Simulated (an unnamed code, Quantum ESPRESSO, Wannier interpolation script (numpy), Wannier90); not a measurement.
## Is 1T NiS2 monolayer topological?

Do the filled bands of 1T NiS2 monolayer carry a topological index?

Calculated with the unnamed code; PBE, plane waves, spinors with spin–orbit coupling.

**1. Starting point**

The cell holds 3 atoms: 1 Ni and 2 S. Its edges and angles: a = 3.142 Å, b = 3.142 Å, c = 15.640 Å, α = 90.0°, β = 90.0°, γ = 120.0°. own sheet built from covalent radii, 13 A of vacuum; start for a relaxation. Vacuum lies along c.

 

**2. Coarse relaxation**

The built sheet is only a guess, so atoms and in-plane cell are relaxed first, cheaply: no spin–orbit coupling and a coarse mesh. The height of the cell is held.

input.yaml reads:

```yaml
crystal:
  lattice:
    - [3.14188, 0.0, 0.0]
    - [-1.57094, 2.720948, 0.0]
    - [0.0, 0.0, 15.64]
  atoms:
    - { symbol: Ni, position: [0.0, 0.0, 0.5] }
    - { symbol: S, position: [0.33333333, 0.66666667, 0.58448524] }
    - { symbol: S, position: [0.66666667, 0.33333333, 0.41551476] }
kpoints:
  mp_grid: { grid: [6, 6, 1] }
scf:
  occupations: { method: fermi_dirac, width: 0.05 }
  max_iter: 100
  lower_state_search: "off"
hamiltonian:
  xc: pbe
  pseudopotentials: { kind: paw, paw: { folder: soft_1 } }
relax:
  adjacent_minimum: "off"
  f_tol: 0.05
  max_steps: 40
  cell: { fix: [c, alpha, beta] }
```

Launch:

```sh
dft run input.yaml --threads 4 --pin off --max-ram 10240MiB --backend cpu --events-out ev --progress --plain --runs-dir out
```

Numbers of over 12 decimals in the logs are rounded to 6 here.

Log:

```text
Engine: dft, aarch64-unknown-linux-gnu
Pseudopotentials: kind: paw
Pseudopotential: Ni, paw, valence charge 18, recommended cutoff 420 eV (normal), soft_1/Ni.paw
Pseudopotential: S, paw, valence charge 6, recommended cutoff 420 eV (normal), soft_1/S.paw
Functional definition: PBE
  parameter kappa = 0.804
  parameter beta = 0.066725
  exchange = pbe_x(kappa = kappa, mu = beta*pi^2/3)
[...]
F+E_penalty+E_count = -7644.53974919 eV   max|allowed force component| = 2.069e-3 eV/Å   (the final SCF, on the basis selected at the relaxed cell)
  cell:  # Å, volume = 152.0645 Å³
    - [3.350659, 0.0, 0]
    - [-1.675329, 2.901756, 0]
    - [0, 0, 15.64]
  atoms:
    - { symbol: Ni, position: [0, 0, 0.5] }
    - { symbol: S, position: [0.333333, 0.666667, 0.574655] }
    - { symbol: S, position: [0.666667, 0.333333, 0.425345] }
[key lines of the parts left out:]
SCF converged after 7 iterations
Free energy (F): -7644.539749 eV
Fermi energy:    -0.763614 eV
P = ⅓ Tr σ = 0.0087 GPa (0.087 kbar)
```

Elapsed: 3.5 s, on 4 threads of Arm Neoverse V2, shared host; peak memory 0.38 GiB.

Step by step:

```csv
step,energy less that of the first step (eV),largest force component (eV/Å),pressure (GPa),volume (Å³)
1,0.0000,0.3652,1.89,133.70
2,-0.2537,0.2004,0.37,147.06
3,-0.2704,0.1285,0.00,153.35
4,-0.2737,0.0013,-0.01,151.82
5*,-0.2776,0.0009,0.04,151.82
6,-0.2776,0.0021,0.01,152.06
7*,-0.2776,0.0021,0.01,152.06
```

Relaxation steps marked * repeat the geometry before them on a plane-wave basis chosen anew for their cell, so energy and pressure can jump there.

The run keeps the 12 symmetry operations that it works with, so distortions that break them were not tested.

```csv
cell as run,before,after,change
a (Å),3.142,3.351,+6.6 %
b (Å),3.142,3.351,+6.6 %
```

The atoms that moved most (Å, along periodic axes as changes of fractional coordinates times the final cell, across vacuum about the mean position):

```csv
atom,dx,dy,dz,length
S3,0.000,0.000,0.154,0.154
S2,0.000,0.000,-0.154,0.154
```

Final coordinates:

```xyz
3
Lattice="3.3507 0.0000 0.0000 -1.6753 2.9018 0.0000 0.0000 0.0000 15.6400" Properties=species:S:1:pos:R:3
Ni    0.0000    0.0000    7.8200
S     0.0000    1.9345    8.9876
S     1.6753    0.9673    6.6524
```

**3. Relaxation**

A finer mesh and a tighter force limit carry the relaxation on; a new start also renews the basis for the changed cell.

input.yaml, the sections that differ from step 2:

```yaml
crystal:
  lattice:
    - [3.3506587844, 0.0, 0.0]
    - [-1.6753293922, 2.9017556267, 0.0]
    - [0.0, 0.0, 15.64]
  atoms:
    - { symbol: Ni, position: [0.0, 0.0, 0.5] }
    - { symbol: S, position: [0.3333333333, 0.6666666667, 0.5746554103] }
    - { symbol: S, position: [0.6666666667, 0.3333333333, 0.4253445897] }
kpoints:
  mp_grid: { grid: [8, 8, 1] }
relax:
  adjacent_minimum: "off"
  f_tol: 0.01
  max_steps: 60
  cell: { fix: [c, alpha, beta] }
# scf, hamiltonian: as in step 2
```

Log:

```text
[...]
Crystal: 3 atoms, lattice volume = 152.064 Å³
Basis set: ecut = 420 eV, 2993 PW (Γ), exchange–correlation on 48×48×216 points (8 copies of the dense FFT grid, shifted against one another)
Bands: 19, of which v1, the nominal top of the filled ones, is band 15 counted from 1 (14 counted from 0)
Symmetry: 12 space group operations
[...]
k-points: 10 of 64
[...]
-0.000000      -0.000000      -0.006319
  P = ⅓ Tr σ = -0.0071 GPa (-0.071 kbar)
--- Relaxed structure (2 steps of the walk, 2 accepted, 1 SCFs on fresh bases) ---
[...]
cell:  # Å, volume = 151.8388 Å³
    - [3.348171, 0.0, 0]
    - [-1.674086, 2.899601, 0]
    - [0, 0, 15.64]
  atoms:
    - { symbol: Ni, position: [0, 0, 0.500000] }
    - { symbol: S, position: [0.333333, 0.666667, 0.574802] }
    - { symbol: S, position: [0.666667, 0.333333, 0.425198] }
[key lines of the parts left out:]
SCF converged after 6 iterations
Free energy (F): -7644.552661 eV
Fermi energy:    -0.833327 eV
```

It took 1.7 s on 4 threads; peak memory 0.39 GiB; 5.4 s of CPU time.

Little changed from the start: no atom moved by 0.005 Å and no cell edge by 0.1 %.

**4. SCF on spinors, the unnamed code**

Spin–orbit coupling can change the order of the bands, so the run uses two-component states.

input.yaml reads:

```yaml
crystal:
  lattice:
    - [3.3481710903, 0.0, 0.0]
    - [-1.6740855451, 2.8996012204, 0.0]
    - [0.0, 0.0, 15.64]
  atoms:
    - { symbol: Ni, position: [0.0, 0.0, 0.5] }
    - { symbol: S, position: [0.3333333333, 0.6666666667, 0.5748023538] }
    - { symbol: S, position: [0.6666666667, 0.3333333333, 0.4251976462] }
kpoints:
  mp_grid: { grid: [7, 7, 1] }
  band_path:
    path:
      - [0.0, 0.0, 0.0]
      - [0.5, 0.0, 0.0]
      - [0.3333333333, 0.3333333333, 0.0]
      - [0.0, 0.0, 0.0]
    npoints: 15
scf:
  occupations: { method: fermi_dirac, width: 0.05 }
  n_extra_bands: 8
  max_iter: 120
  lower_state_search: "off"
hamiltonian:
  xc: pbe
  pseudopotentials: { kind: paw_fr, paw: { folder: soft_1 } }
magnetization:
  noncollinear: true
  spin_orbit: true
output:
  write_bands: true
  eigenvalues: true
checkpoint:
  write: ck
```

Log:

```text
[...]
non-collinear run that drives no moment, with spin-orbit: no starting moment large enough to seed its density (crystal.atoms[].spin), no starting occupations that ask for one, no magnetisation constraint and no magnetic field, so the semilocal B_xc is pinned to zero
Crystal: 3 atoms, lattice volume = 151.839 Å³
Basis set: ecut = 420 eV, 2993 PW (Γ)
[...]
k-point 0: bands = [... 26 lower, -1.1502, -1.1502, -1.0659, -1.0659, 0.7573, 0.7573, 0.7616, 0.7616, ... 4 higher]
  k-point 1: bands = [... 26 lower, -1.4810, -1.4810, -1.3533, -1.3533, -0.0951, -0.0951, 0.6409, 0.6409, ... 4 higher]
  k-point 2: bands = [... 26 lower, -2.0888, -2.0888, -1.7888, -1.7888, -0.3434, -0.3434, 0.5716, 0.5716, ... 4 higher]
  k-point 7: bands = [... 26 lower, -2.6763, -2.6763, -2.2937, -2.2937, -0.4223, -0.4223, 0.0566, 0.0566, ... 4 higher]
[key lines of the parts left out:]
SCF converged after 10 iterations
Magnetization: |M| = 0.0000 μB,  M = (+0.0000, +0.0000, +0.0000) μB
Free energy (F): -7644.875890 eV
Fermi energy:    -0.789613 eV
```

The job ended after 9.5 s (4 threads; peak memory 0.7 GiB; 36 s of CPU time).

Read from the output:

- Fermi energy: -0.7896 eV
- gap, the smaller of mesh and path: 0.556 eV

The run, held to time reversal, converged; its Fermi energy lies at -0.79 eV on this program's zero.

**5. Topological invariants**

The run restarts from the converged density, follows the filled states over planes of the zone, and reads parities where the symmetry of the state allows it.

input.yaml, the sections that differ from step 4:

```yaml
kpoints:
  mp_grid: { grid: [7, 7, 1] }
checkpoint:
  read: ck
output:
  topological_invariants: true
# crystal, scf, hamiltonian, magnetization: as in step 4
```

Log:

```text
[...]
Crystal: 3 atoms, lattice volume = 151.839 Å³
Basis set: ecut = 420 eV, 2993 PW (Γ)
Bands: 38, of which v1, the nominal top of the filled ones, is band 30 counted from 1 (29 counted from 0)
Symmetry: 12 space group operations + 12 with time reversal
[...]
k-points: 8 of 49
[...]
--- Topological invariants of the lowest 30 bands, as many as the electrons (of this functional, at the state reached) ---
  two sampled axes: the sheet's index is ν = 0
  bands 30 and 31 are separated throughout the plane, as estimated from the states at the SCF's k-points
  smallest direct gap kept (no minimum is searched for): 0.8979 eV, known to 7.3e-4 eV, at k = (0.0052, 0.7857, 0.0000) in reciprocal vectors
  plane       ν
  k3 = 0      0
[key lines of the parts left out:]
Converged-ψ floor refinement (derivative, response, wavefunction or occupation consumer): ⟨swp⟩=8.4  Hψ=1578  notcnv=0
SCF converged after 3 iterations
Magnetization: |M| = 0.0000 μB,  M = (+0.0000, +0.0000, +0.0000) μB
Free energy (F): -7644.875890 eV
Fermi energy:    -0.789630 eV
```

It took 9.3 s on 4 threads; peak memory 0.77 GiB.

Planes of the zone:

```csv
normal,place,result
b3,centre,ν = 0
```

Odd-parity filled bands at the time-reversal-invariant points:

```csv
k,odd bands
"(0.0, 0.0, 0.0)",14
"(0.0, 0.5, 0.0)",14
"(0.5, 0.0, 0.0)",14
"(0.5, 0.5, 0.0)",14
```

The Z₂ index is 0: no edge states are protected by time reversal.

**6. Outcome**

```yaml
direct_gap_between_filled_and_empty_bands: open
z_index_of_the_sheet: 0
```

**Reading.** The Z₂ index is 0: no edge states are protected by time reversal.

[Logs and program files are shortened in this print: banners, set-up blocks, solver, clock and traceback lines can be left out without a mark of their own.]

[Logs are printed without paths, hosts, clocks, repeated set-up lines and the standing remarks that a program may print on its own settings, such as how far it seeks lower states.]

[Hosts, paths, dates, database ids (printed as entryN), source tags and the programs' standing remarks are cut or masked in the printed files.]

[Where a cell is said to come from a database of computed structures, the database is the Materials Project.]

[Lattice constants of own cells that a recipe calls measured were typed without a cited source.]

[This study's Quantum ESPRESSO runs used version 7.5.]
